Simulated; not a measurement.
# Y on Mo(100): change of the work function, part 3 of 4

How does Y on the top site change the work function of Mo(100) as the layer fills?

Plane-wave DFT, PBE, built-in PAW (the session's first sound run).

So far, work function, upper face (eV): step 2 (the clean slab) 3.90; step 3 (21 atoms, coverage 0.25 ML, cell 2x2) 2.94.

### 4. Adsorbate added, coverage 0.5 ML

System of this step: YMo10 (Y/Mo(100)). The cell holds 22 atoms: 20 Mo and 2 Y. Its edges and angles: a = 6.300 Å, b = 6.300 Å, c = 27.764 Å, α = 90.0°, β = 90.0°, γ = 90.0°. Vacuum lies along c.

Another coverage, to see how the dipoles act on each other as their distance changes.

File input.yaml:

```yaml
crystal:
  lattice:
    - [6.3, 0.0, 0.0]
    - [0.0, 6.3, 0.0]
    - [0.0, 0.0, 27.763607017]
  atoms:
    - { symbol: Mo, position: [0.0, 0.0, 0.3241653721] }
    - { symbol: Mo, position: [0.25, 0.25, 0.3808943122] }
    - { symbol: Mo, position: [0.0, 0.0, 0.4365827727] }
    - { symbol: Mo, position: [0.25, 0.25, 0.4958077316] }
    - { symbol: Mo, position: [0.0, 0.0, 0.5457362585] }
    - { symbol: Mo, position: [0.0, 0.5, 0.3241653721] }
    - { symbol: Mo, position: [0.25, 0.75, 0.3808943122] }
    - { symbol: Mo, position: [0.0, 0.5, 0.4365827727] }
    - { symbol: Mo, position: [0.25, 0.75, 0.4958077316] }
    - { symbol: Mo, position: [0.0, 0.5, 0.5457362585] }
    - { symbol: Mo, position: [0.5, 0.0, 0.3241653721] }
    - { symbol: Mo, position: [0.75, 0.25, 0.3808943122] }
    - { symbol: Mo, position: [0.5, 0.0, 0.4365827727] }
    - { symbol: Mo, position: [0.75, 0.25, 0.4958077316] }
    - { symbol: Mo, position: [0.5, 0.0, 0.5457362585] }
    - { symbol: Mo, position: [0.5, 0.5, 0.3241653721] }
    - { symbol: Mo, position: [0.75, 0.75, 0.3808943122] }
    - { symbol: Mo, position: [0.5, 0.5, 0.4365827727] }
    - { symbol: Mo, position: [0.75, 0.75, 0.4958077316] }
    - { symbol: Mo, position: [0.5, 0.5, 0.5457362585] }
    - { symbol: "Y", position: [0.0, 0.0, 0.6758346279] }
    - { symbol: "Y", position: [0.5, 0.5, 0.6758346279] }
kpoints:
  mp_grid: { grid: [5, 5, 1] }
hamiltonian:
  xc: pbe
scf:
  occupations: { method: fermi_dirac, width: 0.1 }
  convergence: { dr2_threshold: 1.0e-08 }
efield:
  axis: 3
  dipole_correction: true
  ramp_position: 0.97
  ramp_width: 0.06
relax:
  f_tol: 0.02
  max_steps: 60
  constraints: [{ sites: [0, 1, 5, 6, 10, 11, 15, 16] }]
output:
  bader: true
  dos: { projected: true, e_range: [-8, 4] }
  write_potential: true
  write_density: true
  volumetric_format: npy
```

The run is started by

```console
dft run input.yaml --threads 4 --pin off --max-ram 12288MiB --backend cpu --events-out ev --progress --plain --runs-dir out
```

Numbers of over 12 decimals in the logs are rounded to 6 here.

What it wrote:

```text
[...]
Crystal: 22 atoms, lattice volume = 1101.938 Å³
Basis set: ecut = 420 eV, 21553 PW (Γ), exchange–correlation on 90×90×384 points (8 copies of the dense FFT grid, shifted against one another)
Bands: 182, of which v1, the nominal top of the filled ones, is band 151 counted from 1 (150 counted from 0)
Symmetry: 16 space group operations
[...]
k-points: 6 of 25
[...]
SCF iter   1: F=—  HF=-106798.021886 eV  |F-HF|=—  |Δ(HF+E_count)|=         —  Δρ=7.68e-3  dr2=3.30e0  ethr=1.77e-3  p=0.158 e·Å  D=2.60e-2 V/Å  ΔV_dip=-0.72 eV  dr2_dipole=2.56e-1  V_vac-E_F(+/−)=3.31/4.03 eV  ⟨swp⟩=9.8  Hψ=5452  notcnv=0
[...]
SCF iter  11: F=-106797.863653 eV  HF=-106797.863653 eV  |F-HF|=0.00e0  |Δ(HF+E_count)|=   1.44e-8  Δρ=3.89e-7  dr2=4.97e-9  ethr=3.31e-12  p=0.182 e·Å  D=3.00e-2 V/Å  ΔV_dip=-0.83 eV  dr2_dipole=1.03e-9  V_vac-E_F(+/−)=3.16/3.99 eV  ⟨swp⟩=12.7  Hψ=7792  notcnv=0
SCF 1 converged in 11 iterations: F = -106797.863653 eV  dr2 = 4.97e-9
[...]
relax step   1: F+E_penalty+E_count = -106797.86365330 eV  Δ(F+E_penalty+E_count) = +0.000e0 eV  max|allowed force component| = 1.095e0 eV/Å  Δτ_max = 0.0000 Å  (11 SCF iters, accepted)
[...]
SCF iter   1: F=—  HF=-106798.474151 eV  |F-HF|=—  |Δ(HF+E_count)|=         —  Δρ=4.85e-3  dr2=1.61e0  ethr=3.73e-4  p=0.182 e·Å  D=3.00e-2 V/Å  ΔV_dip=-0.83 eV  dr2_dipole=3.29e-1  V_vac-E_F(+/−)=3.17/4.00 eV  ⟨swp⟩=1.8  Hψ=3501  notcnv=0
[...]
eigensolver tolerance schedule calibrated: the retry pair's looser diagonalisation under-reported the residual by θ = 0.30 (0.33/decade); ethr = c·dr2/N_el runs at the constant in force after the calibration composes with the one it found (an armed cap, an earlier calibration), c = 9.4e-3
[...]
SCF iter   2: F=—  HF=-106798.417023 eV  |F-HF|=—  |Δ(HF+E_count)|=   5.71e-2  Δρ=2.31e-3  dr2=1.93e-1  ethr=4.99e-5  p=0.194 e·Å  D=3.19e-2 V/Å  ΔV_dip=-0.89 eV  dr2_dipole=2.03e-4  V_vac-E_F(+/−)=3.11/3.99 eV  ⟨swp⟩=3.2  Hψ=2412  notcnv=0
[...]
SCF iter  11: F=-106798.405688 eV  HF=-106798.405688 eV  |F-HF|=1.46e-11  |Δ(HF+E_count)|=   5.97e-9  Δρ=3.53e-7  dr2=2.47e-9  ethr=1.00e-12  p=0.185 e·Å  D=3.03e-2 V/Å  ΔV_dip=-0.84 eV  dr2_dipole=1.85e-11  V_vac-E_F(+/−)=3.15/3.99 eV  ⟨swp⟩=10.7  Hψ=7185  notcnv=0
SCF 2 converged in 11 iterations: F = -106798.405688 eV  dr2 = 2.47e-9
relax step   2: F+E_penalty+E_count = -106798.40568791 eV  Δ(F+E_penalty+E_count) = -5.420e-1 eV  max|allowed force component| = 1.230e0 eV/Å  Δτ_max = 0.1948 Å  (11 SCF iters, accepted)
[...]
SCF iter  11: F=-106798.956674 eV  HF=-106798.956674 eV  |F-HF|=2.21e-9  |Δ(HF+E_count)|=   2.35e-8  Δρ=4.81e-7  dr2=5.34e-9  ethr=1.00e-12  p=0.187 e·Å  D=3.07e-2 V/Å  ΔV_dip=-0.85 eV  dr2_dipole=1.97e-10  V_vac-E_F(+/−)=3.14/3.99 eV  ⟨swp⟩=11.8  Hψ=7453  notcnv=0
SCF 3 converged in 11 iterations: F = -106798.956674 eV  dr2 = 5.34e-9
relax step   3: F+E_penalty+E_count = -106798.95667448 eV  Δ(F+E_penalty+E_count) = -5.510e-1 eV  max|allowed force component| = 1.278e0 eV/Å  Δτ_max = 0.1924 Å  (11 SCF iters, accepted)
[...]
relax step   4: F+E_penalty+E_count = -106799.48666710 eV  Δ(F+E_penalty+E_count) = -5.300e-1 eV  max|allowed force component| = 1.188e0 eV/Å  Δτ_max = 0.1951 Å  (12 SCF iters, accepted)
[...]
relax step   5: F+E_penalty+E_count = -106799.90735068 eV  Δ(F+E_penalty+E_count) = -4.207e-1 eV  max|allowed force component| = 8.690e-1 eV/Å  Δτ_max = 0.1963 Å  (12 SCF iters, accepted)
[...]
relax step   6: F+E_penalty+E_count = -106800.18235920 eV  Δ(F+E_penalty+E_count) = -2.750e-1 eV  max|allowed force component| = 5.359e-1 eV/Å  Δτ_max = 0.2000 Å  (14 SCF iters, accepted)
[...]
relax step   7: F+E_penalty+E_count = -106800.27129771 eV  Δ(F+E_penalty+E_count) = -8.894e-2 eV  max|allowed force component| = 2.313e-1 eV/Å  Δτ_max = 0.1525 Å  (11 SCF iters, accepted)
[...]
relax step   8: F+E_penalty+E_count = -106800.27642272 eV  Δ(F+E_penalty+E_count) = -5.125e-3 eV  max|allowed force component| = 9.863e-2 eV/Å  Δτ_max = 0.0218 Å  (10 SCF iters, accepted)
SCF iter   1: F=—  HF=-106800.277583 eV  |F-HF|=—  |Δ(HF+E_count)|=         —  Δρ=4.35e-4  dr2=2.84e-2  ethr=1.15e-4  p=0.183 e·Å  D=3.00e-2 V/Å  ΔV_dip=-0.83 eV  dr2_dipole=1.20e-2  V_vac-E_F(+/−)=3.14/3.98 eV  ⟨swp⟩=1.2  Hψ=1313  notcnv=0
[...]
SCF iter   9: F=-106800.277305 eV  HF=-106800.277305 eV  |F-HF|=5.94e-9  |Δ(HF+E_count)|=   4.63e-9  Δρ=2.76e-7  dr2=2.46e-9  ethr=3.31e-12  p=0.184 e·Å  D=3.03e-2 V/Å  ΔV_dip=-0.84 eV  dr2_dipole=1.02e-12  V_vac-E_F(+/−)=3.14/3.98 eV  ⟨swp⟩=10.8  Hψ=7462  notcnv=0
SCF 9 converged in 9 iterations: F = -106800.277305 eV  dr2 = 2.46e-9
relax step   9: F+E_penalty+E_count = -106800.27730498 eV  Δ(F+E_penalty+E_count) = -8.823e-4 eV  max|allowed force component| = 1.361e-2 eV/Å  Δτ_max = 0.0082 Å  (9 SCF iters, accepted)
[...]
SCF converged after 9 iterations
Free energy (F): -106800.277305 eV
[...]
Internal energy: -106799.250241 eV  (E = F + TS)
E sigma→0 (E₀):  -106799.763773 eV
Entropy (-TS):   -1.027064 eV (-46.685 meV/atom)
Fermi energy:    4.294365 eV
Dipole field:    D = 0.030266 V/Å  (p = 0.184311 e·Å, saw-weighted, corrected)
Work function:   Φ+ = 3.1384 eV   Φ− = 3.9787 eV
[...]
--- Forces (eV/Å), atoms counted from 1 ---
  atom   1  Mo     0.00000000    -0.00000000     1.17716526
  atom   2  Mo    -0.00000000     0.00000000    -1.12143153
  atom   3  Mo    -0.00000000    -0.00000000    -0.01360875
  atom   4  Mo     0.00000000    -0.00000000     0.00112270
  atom   5  Mo     0.00000000     0.00000000     0.00544505
  atom   6  Mo     0.00000000     0.00000000     1.07012018
  atom   7  Mo    -0.00000000     0.00000000    -1.12143153
  atom   8  Mo    -0.00000000    -0.00000000    -0.00483070
  atom   9  Mo    -0.00000000    -0.00000000     0.00112270
  atom  10  Mo     0.00000000    -0.00000000     0.00408258
  atom  11  Mo     0.00000000     0.00000000     1.07012018
  atom  12  Mo    -0.00000000     0.00000000    -1.12143153
  atom  13  Mo    -0.00000000    -0.00000000    -0.00483070
  atom  14  Mo    -0.00000000    -0.00000000     0.00112270
  atom  15  Mo     0.00000000    -0.00000000     0.00408258
  atom  16  Mo     0.00000000    -0.00000000     1.17716526
  atom  17  Mo    -0.00000000     0.00000000    -1.12143153
  atom  18  Mo    -0.00000000    -0.00000000    -0.01360875
  atom  19  Mo     0.00000000    -0.00000000     0.00112270
  atom  20  Mo     0.00000000     0.00000000     0.00544505
  atom  21  Y      0.00000000    -0.00000000     0.00221927
  atom  22  Y      0.00000000    -0.00000000     0.00221927
  max |Σ_I F_I| component: 4.95e-5 eV/Å
--- Band table (eV; the first three rows and the last of 6) ---
  k-point 0: bands = [... 147 lower, 4.1719, 4.1937, 4.2178, 4.3311, 4.3985, 4.4895, 4.4895, 4.8764, ... 27 higher]
  k-point 1: bands = [... 147 lower, 4.2793, 4.3183, 4.3368, 4.3588, 4.4105, 4.4384, 4.5645, 4.7201, ... 27 higher]
  k-point 2: bands = [... 147 lower, 4.1304, 4.1646, 4.2010, 4.3493, 4.3607, 4.4564, 4.5764, 4.6104, ... 27 higher]
  k-point 5: bands = [... 147 lower, 3.9038, 3.9633, 4.0466, 4.0953, 4.1768, 4.2435, 4.2469, 4.2493, ... 27 higher]
--- Relaxed structure (9 steps of the walk, 9 accepted, 0 SCFs on fresh bases) ---
  F+E_penalty+E_count = -106800.27730498 eV   max|allowed force component| = 1.361e-2 eV/Å
  atoms:
    - { symbol: Mo, position: [0.0, 0.0, 0.3241653721] }
    - { symbol: Mo, position: [0.250000, 0.250000, 0.3808943122] }
    - { symbol: Mo, position: [0, 0, 0.436610] }
    - { symbol: Mo, position: [0.250000, 0.250000, 0.494755] }
    - { symbol: Mo, position: [-5.661104397453173e-19, 0, 0.545075] }
    - { symbol: Mo, position: [0.0, 0.500000, 0.3241653721] }
    - { symbol: Mo, position: [0.250000, 0.750000, 0.3808943122] }
    - { symbol: Mo, position: [5.978324084384385e-19, 0.500000, 0.437281] }
    - { symbol: Mo, position: [0.250000, 0.750000, 0.494755] }
    - { symbol: Mo, position: [3.4086630882836435e-18, 0.500000, 0.549717] }
    - { symbol: Mo, position: [0.500000, 0.0, 0.3241653721] }
    - { symbol: Mo, position: [0.750000, 0.250000, 0.3808943122] }
    - { symbol: Mo, position: [0.500000, 0, 0.437281] }
    - { symbol: Mo, position: [0.750000, 0.250000, 0.494755] }
    - { symbol: Mo, position: [0.500000, 0, 0.549717] }
    - { symbol: Mo, position: [0.500000, 0.500000, 0.3241653721] }
    - { symbol: Mo, position: [0.750000, 0.750000, 0.3808943122] }
    - { symbol: Mo, position: [0.500000, 0.500000, 0.436610] }
    - { symbol: Mo, position: [0.750000, 0.750000, 0.494755] }
    - { symbol: Mo, position: [0.500000, 0.500000, 0.545075] }
    - { symbol: Y, position: [-3.5442069240874775e-17, 0, 0.634441] }
    - { symbol: Y, position: [0.500000, 0.500000, 0.634441] }
--- Bader charges: 22 sites ---
  site symbol  charge [e]  shift [e]
     0     Mo     -0.0656     0.0000
     1     Mo      0.0426     0.0000
     2     Mo      0.0740     0.0000
     3     Mo      0.0178     0.0000
     4     Mo     -0.5179     0.0001
     5     Mo     -0.0714     0.0000
     6     Mo      0.0426     0.0000
     7     Mo      0.0553     0.0000
     8     Mo      0.0178     0.0000
     9     Mo     -0.1869     0.0000
    10     Mo     -0.0714     0.0000
    11     Mo      0.0426     0.0000
    12     Mo      0.0553     0.0000
    13     Mo      0.0178     0.0000
    14     Mo     -0.1869     0.0000
    15     Mo     -0.0656     0.0000
    16     Mo      0.0426     0.0000
    17     Mo      0.0740     0.0000
    18     Mo      0.0177     0.0000
    19     Mo     -0.5179     0.0001
    20      Y      0.5919     0.0001
    21      Y      0.5919     0.0001
  estimated error of the sums over rays = 8.2e-4 e
```

Run time: 8.6 min. Hardware: 4 threads of Arm Neoverse V1, shared host; peak memory 4.3 GiB; 34 min of CPU time.

The steps of the relaxation:

| step | energy less that of the first step (eV) | largest force component (eV/Å) |
| --- | --- | --- |
| 1 | 0.0000 | 1.0945 |
| 2 | -0.5420 | 1.2300 |
| 3 | -1.0930 | 1.2779 |
| 4 | -1.6230 | 1.1883 |
| 5 | -2.0437 | 0.8690 |
| 6 | -2.3187 | 0.5359 |
| 7 | -2.4076 | 0.2313 |
| 8 | -2.4128 | 0.0986 |
| 9 | -2.4137 | 0.0136 |

Forces are held to the 16 operations that the run works with; a distortion that breaks them can't arise in this run.

The atoms that moved most (Å):

| atom | dx | dy | dz | length |
| --- | --- | --- | --- | --- |
| Y21 | 0.000 | 0.000 | -1.149 | 1.149 |
| Y22 | 0.000 | 0.000 | -1.149 | 1.149 |
| Mo15 | 0.000 | 0.000 | 0.111 | 0.111 |
| Mo10 | 0.000 | 0.000 | 0.111 | 0.111 |
| Mo9 | 0.000 | 0.000 | -0.029 | 0.029 |
| Mo19 | 0.000 | 0.000 | -0.029 | 0.029 |
| Mo4 | 0.000 | 0.000 | -0.029 | 0.029 |
| Mo14 | 0.000 | 0.000 | -0.029 | 0.029 |

Numbers from this step:

- energy at zero smearing: -106799.7638 eV
- work function, upper face: 3.138 eV
- work function, lower face: 3.979 eV
- dipole along the normal: 0.1843 e·Å
- step between the vacuum levels: -0.8403 eV

Running mean over 1.575 Å of the planar mean; the ramp of the sawtooth is left out. Electron's electrostatic potential energy less the Fermi level against z:

| z (Å) | electron's electrostatic potential energy less the Fermi level (eV) |
| --- | --- |
| 4 | 3.98 |
| 5 | 3.97 |
| 6 | 3.89 |
| 7 | 3.24 |
| 8 | -2.52 |
| 9 | -11.5 |
| 10 | -12.5 |
| 11 | -13.0 |
| 12 | -12.9 |
| 13 | -12.5 |
| 14 | -13.5 |
| 15 | -12.7 |
| 16 | -5.07 |
| 17 | -2.86 |
| 18 | -4.14 |
| 19 | 0.868 |
| 20 | 2.77 |
| 21 | 3.08 |
| 22 | 3.13 |
| 23 | 3.14 |
| 24 | 3.14 |

The density of states has structure finer than the step of the table below, so its rows give means over 0.25 eV, whole bins alone (the curve runs from -8 to 1.65 eV). Peaks (eV: height): -3.250: 56.0, -3.010: 72.8, -2.740: 62.1, 0.720: 55.1, 0.960: 55.4, 1.110: 88.0, 1.320: 50.2.

Density of states against energy, zero at the Fermi level; means over each step:

| energy (eV) | density of states (states/eV a cell) |
| --- | --- |
| -6.75 | 0 |
| -6.50 | 0.423 |
| -6.25 | 1.39 |
| -6.00 | 1.35 |
| -5.75 | 2.41 |
| -5.50 | 1.27 |
| -5.25 | 0.876 |
| -5.00 | 5.64 |
| -4.75 | 15.7 |
| -4.50 | 21.9 |
| -4.25 | 18.7 |
| -4.00 | 18.8 |
| -3.75 | 20.3 |
| -3.50 | 32.0 |
| -3.25 | 29.9 |
| -3.00 | 31.6 |
| -2.75 | 39.2 |
| -2.50 | 16.4 |
| -2.25 | 27.8 |
| -2.00 | 34.9 |
| -1.75 | 27.5 |
| -1.50 | 22.5 |
| -1.25 | 25.2 |
| -1.00 | 23.7 |
| -0.75 | 25.5 |
| -0.50 | 22.1 |
| -0.25 | 23.4 |
| 0.00 | 34.8 |
| 0.25 | 30.9 |
| 0.50 | 15.6 |
| 0.75 | 26.8 |
| 1.00 | 33.3 |
| 1.25 | 34.9 |
| 1.50 | 38.5 |

Projected DOS per atom over height of the atomic layer and energy from the Fermi level. Layers: Mo4 Mo4 Mo4 Mo4 Mo4 Y2 from below.

Values in states/eV, 22 rows by 6 columns, each cell a mean:
```
2.17 1.72 1.58 1.52 1.05 1.35
1.87 1.40 1.59 1.10 0.82 3.01
1.21 0.64 1.09 0.59 0.84 1.71
2.43 0.63 0.92 0.79 1.69 3.09
1.88 0.42 0.49 0.53 1.47 1.43
1.81 0.76 0.45 0.87 1.69 1.22
1.60 0.89 0.81 0.94 1.65 0.94
1.29 1.01 1.17 0.97 1.35 0.74
1.58 1.32 1.19 1.22 1.90 0.74
1.14 1.37 1.01 1.30 1.07 0.15
1.10 1.88 1.34 1.85 1.30 0.20
1.36 1.96 1.90 1.74 1.07 0.19
0.46 1.03 1.11 1.16 0.90 0.17
0.35 1.15 1.69 1.17 0.41 0.03
0.36 1.08 1.41 1.14 0.44 0.04
0.05 0.16 0.24 0.18 0.06 0.00
0.03 0.11 0.16 0.11 0.04 0.00
0.03 0.08 0.12 0.08 0.03 0.00
0.01 0.04 0.06 0.04 0.01 0.00
0.00 0.00 0.00 0.00 0.00 0.00
0.00 0.00 0.00 0.00 0.00 0.00
0.00 0.00 0.00 0.00 0.00 0.00
```
Columns: height of the atomic layer (Å) from 9 to 17.6 (not evenly spaced); rows upwards: energy from the Fermi level (eV) from -7.96 to 1.65.

The relaxation took 9 steps and lowered the energy by 2.4 eV; the largest force on the free atoms ends at 0.014 eV/Å.

The covered face has 3.14 eV, -0.76 eV against the clean one; the bare back face has moved by -0.01 eV, a measure of how thin the slab is.

### 5. Work function against coverage

This step: plane-wave DFT, PBE, built-in PAW; work function against coverage.

The runs are now put side by side.

This step gave:

| Property | Result |
| --- | --- |
| work function of the clean face | 3.896 eV |
| largest change of the work function | -0.9603 eV |

Table of work function of the covered face by coverage:

| coverage (adsorbates/nm²) | work function of the covered face (eV) |
| --- | --- |
| 0.00 | 3.90 |
| 2.52 | 2.94 |
| 5.04 | 3.14 |

The dipole per adsorbate comes from the change of the cell's dipole. Coverage, by row:

| coverage (1/nm²) | coverage (ML) | work function (eV) | change (eV) | dipole per adsorbate, positive end outwards (debye) | mean height of the added atoms over the highest substrate atom (Å) |
| --- | --- | --- | --- | --- | --- |
| 2.52 | 0.25 | 2.936 | -0.9603 | 0.996 | 2.336 |
| 5.039 | 0.5 | 3.138 | -0.7576 | 0.393 | 2.352 |

### 6. The 0.25 ML cell at another level of theory, cutoff 420 eV, functional revpbe

This step: plane-wave DFT, revPBE, built-in PAW.

System of this step: YMo20 (Y/Mo(100)). The cell holds 21 atoms: 20 Mo and 1 Y. Cell: a = 6.300 Å, b = 6.300 Å, c = 27.764 Å, α = 90.0°, β = 90.0°, γ = 90.0°. Vacuum lies along c.

The geometry is kept and the functional is revPBE.

File input.yaml:

```yaml
crystal:
  lattice:
    - [6.3, 0.0, 0.0]
    - [0.0, 6.3, 0.0]
    - [0.0, 0.0, 27.763607017]
  atoms:
    - { symbol: Mo, position: [0.0, 0.0, 0.3241653721] }
    - { symbol: Mo, position: [0.25, 0.25, 0.3808943122] }
    - { symbol: Mo, position: [0.0, 0.0, 0.437174146] }
    - { symbol: Mo, position: [0.2545521776, 0.2545521776, 0.4951783221] }
    - { symbol: Mo, position: [0.0, 0.0, 0.5447146123] }
    - { symbol: Mo, position: [0.0, 0.5, 0.3241653721] }
    - { symbol: Mo, position: [0.25, 0.75, 0.3808943122] }
    - { symbol: Mo, position: [0.0, 0.5, 0.4370006778] }
    - { symbol: Mo, position: [0.2545521776, 0.7454478224, 0.4951783221] }
    - { symbol: Mo, position: [0.0, 0.5, 0.5475747101] }
    - { symbol: Mo, position: [0.5, 0.0, 0.3241653721] }
    - { symbol: Mo, position: [0.75, 0.25, 0.3808943122] }
    - { symbol: Mo, position: [0.5, 0.0, 0.4370006778] }
    - { symbol: Mo, position: [0.7454478224, 0.2545521776, 0.4951783221] }
    - { symbol: Mo, position: [0.5, 0.0, 0.5475747101] }
    - { symbol: Mo, position: [0.5, 0.5, 0.3241653721] }
    - { symbol: Mo, position: [0.75, 0.75, 0.3808943122] }
    - { symbol: Mo, position: [0.5, 0.5, 0.4362401068] }
    - { symbol: Mo, position: [0.7454478224, 0.7454478224, 0.4951783221] }
    - { symbol: Mo, position: [0.5, 0.5, 0.5464031707] }
    - { symbol: "Y", position: [0.0, 0.0, 0.6317260591] }
kpoints:
  mp_grid: { grid: [5, 5, 1] }
hamiltonian:
  xc: revpbe
scf:
  occupations: { method: fermi_dirac, width: 0.1 }
  convergence: { dr2_threshold: 1.0e-08 }
efield:
  axis: 3
  dipole_correction: true
  ramp_position: 0.97
  ramp_width: 0.06
output:
  write_potential: true
  write_density: true
  volumetric_format: npy
```

What it wrote:

```text
[...]
Crystal: 21 atoms, lattice volume = 1101.938 Å³
Basis set: ecut = 420 eV, 21553 PW (Γ)
Bands: 175, of which v1, the nominal top of the filled ones, is band 146 counted from 1 (145 counted from 0)
Symmetry: 8 space group operations
[...]
k-points: 6 of 25
[...]
SCF iter   1: F=—  HF=-103057.532007 eV  |F-HF|=—  |Δ(HF+E_count)|=         —  Δρ=9.02e-3  dr2=5.31e0  ethr=1.77e-3  p=0.241 e·Å  D=3.95e-2 V/Å  ΔV_dip=-1.10 eV  dr2_dipole=7.64e-1  V_vac-E_F(+/−)=2.91/4.01 eV  ⟨swp⟩=10.2  Hψ=5236  notcnv=0
[...]
SCF iter  11: F=-103057.315831 eV  HF=-103057.315831 eV  |F-HF|=1.60e-9  |Δ(HF+E_count)|=   3.04e-8  Δρ=5.41e-7  dr2=9.50e-9  ethr=3.44e-12  p=0.214 e·Å  D=3.51e-2 V/Å  ΔV_dip=-0.97 eV  dr2_dipole=2.67e-11  V_vac-E_F(+/−)=2.85/3.82 eV  ⟨swp⟩=9.3  Hψ=2956  notcnv=0
SCF 1 converged in 11 iterations: F = -103057.315831 eV  dr2 = 9.50e-9
[...]
SCF converged after 11 iterations
Free energy (F): -103057.315831 eV
[...]
Internal energy: -103056.467155 eV  (E = F + TS)
E sigma→0 (E₀):  -103056.891493 eV
Entropy (-TS):   -0.848676 eV (-40.413 meV/atom)
Fermi energy:    4.062483 eV
Dipole field:    D = 0.035067 V/Å  (p = 0.213546 e·Å, saw-weighted, corrected)
Work function:   Φ+ = 2.8462 eV   Φ− = 3.8198 eV
[...]
--- Band table (eV; the first three rows and the last of 6) ---
  k-point 0: bands = [... 142 lower, 3.9373, 3.9834, 3.9834, 4.0071, 4.3274, 4.3274, 4.4787, 4.7352, ... 25 higher]
  k-point 1: bands = [... 142 lower, 4.0639, 4.0668, 4.1031, 4.1372, 4.2062, 4.4493, 4.4794, 4.5037, ... 25 higher]
  k-point 2: bands = [... 142 lower, 3.8174, 3.9600, 4.0023, 4.1446, 4.3725, 4.4322, 4.4508, 4.5198, ... 25 higher]
  k-point 5: bands = [... 142 lower, 3.6949, 3.8252, 3.8302, 3.9578, 3.9712, 4.0081, 4.0189, 4.0393, ... 25 higher]
```

Run time: 67 s. Hardware: 4 threads; peak memory 3.9 GiB.

Reading the cycles: dr2 is the Hartree energy of the density residual (eV), the measure of convergence; HF is the Harris–Foulkes estimate of the energy, which meets the free energy F at convergence.

This step gave:

```yaml
energy_at_zero_smearing: -103056.8915 eV
work_function_upper_face: 2.846 eV
work_function_lower_face: 3.820 eV
dipole_along_the_normal: 0.2135 e·Å
step_between_the_vacuum_levels: -0.9736 eV
```

The work function comes to 2.85 eV, -0.09 eV from the first level.

(Part 3 of 4 ends here.)

[Logs are printed without paths, hosts, clocks, repeated set-up lines and the standing remarks that a program may print on its own settings, such as how far it seeks lower states.]

[Hosts, paths, dates, database ids (printed as entryN), source tags and the programs' standing remarks are cut or masked in the printed files.]

[Maps of the electrostatic potential energy from the program leave out the sawtooth potential of an applied field or a dipole correction, so their vacuum need not be flat; planar profiles and work functions include it.]

[The density of states shown here was stored with 400 of the rows of the run's finer table, so its peaks can read low, often by over a quarter, or be missed, and its means over a window can be off by a tenth or more.]
